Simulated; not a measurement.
# Calculated records

```json
{"subject": "The Bi2Te2S quintuple layer monolayer between two gates", "lattice_ang": [[4.2278, 0.0, -0.0], [-2.1139, 3.6613, -0.0], [0.0, 0.0, 44.263]], "atoms": [["Te", 0.3333, 0.6667, 0.4202], ["Bi", 0.6667, 0.3333, 0.4608], ["S", 0.0, 1.0, 0.5], ["Bi", 0.3333, 0.6667, 0.5392], ["Te", 0.6667, 0.3333, 0.5798]], "method": "plane-wave DFT, PBE-D3(BJ), built-in PAW (and 2 further levels or steps)", "program": "unnamed code", "settings_of_one_run": "cutoff 420 eV, 42×42×1 k-mesh, Fermi-Dirac occupations, smearing width 0.02585 eV, 1 layers, stack Bi2Te2S quintuple layer monolayer, gates two, alike, added electrons 0, PAW set soft 2, distance from the layer to a gate 5 Å", "cost": "12 runs, 46 min in all on 4 threads of Arm Neoverse V1, shared host (the runs of this entry)", "notes": "The program’s warnings: xc potential rough in thin density. Spin-orbit coupling is left out, which matters for the bands of elements this heavy.", "results": {"gap_with_uncharged_gates": "0.981 eV", "gate_voltage_at_10x1e13_holes_per_cm2": "-4.04 V", "fermi_level_shift_at_10x1e13_holes_per_cm2": "-0.63 eV", "gate_voltage_at_10x1e13_electrons_per_cm2": "+4.33 V", "fermi_level_shift_at_10x1e13_electrons_per_cm2": "+1.03 eV", "total_capacitance_near_8x1e13_holes_per_cm2": "4.56 µF/cm²", "mean_quantum_capacitance_near_8x1e13_electrons_per_cm2": "115 µF/cm²"}}
```

[Logs are printed without paths, hosts, clocks, repeated set-up lines and the standing remarks that a program may print on its own settings, such as how far it seeks lower states.]

[Hosts, paths, dates, database ids (printed as entryN), source tags and the programs' standing remarks are cut or masked in the printed files.]

[Maps of the electrostatic potential energy from the program leave out the sawtooth potential of an applied field or a dipole correction, so their vacuum need not be flat; planar profiles and work functions include it.]
